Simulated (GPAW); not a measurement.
Computed results, one entry a study.

### Work function of CO/Cu(111) at several levels

The cell holds 6 atoms: 4 Cu, 1 C and 1 O. Its edges and angles: a = 2.553 Å, b = 2.553 Å, c = 24.880 Å, α = 90.0°, β = 90.0°, γ = 60.0°. Vacuum lies along c.

```xyz
6
Lattice="2.5527 0.0000 0.0000 1.2763 2.2107 0.0000 0.0000 0.0000 24.8805" Properties=species:S:1:pos:R:3
Cu    0.0000    0.0000    8.0000
Cu    1.2763    0.7369   10.0842
Cu    2.5527    1.4738   12.1923
Cu    0.0000    0.0000   14.3328
C     2.5527    1.4738   15.8132
O     2.5527    1.4738   16.9775
```

```
method                              : GPAW, PAW setups; slab in vacuum (and 2 further levels or steps)
program                             : GPAW 26.7.0
settings of one run                 : mode pw, cutoff 500 eV, PBE, k mesh (14, 14), fermi-dirac smearing, smearing width 0.1 eV, nbands 160, dipole on, probe 5.8 Å
cost                                : 10 runs, 69 min in all on 1 thread of Arm Neoverse V2, shared host (the runs of this entry)
notes                               : This run has no spin polarisation, although Cu can carry a moment. The in-plane lattice was kept as typed, which isn’t the functional’s own and leaves some strain; spin-orbit coupling and temperature are left out.
work function, upper and lower face : 6.704 and 4.800 eV
dipole along the normal             : -0.0597 e Å
```

With plane waves and PBE the work function is 6.70 eV on the upper face and 4.80 eV on the lower. The two faces differ by 1.9 eV, the step that the slab's dipole makes (e p/(ε0 A) gives 1.9 eV), so the dipole layer is needed.

[Logs are printed without paths, hosts, clocks, repeated set-up lines and the standing remarks that a program may print on its own settings, such as how far it seeks lower states.]

[Hosts, paths, dates, database ids (printed as entryN), source tags and the programs' standing remarks are cut or masked in the printed files.]
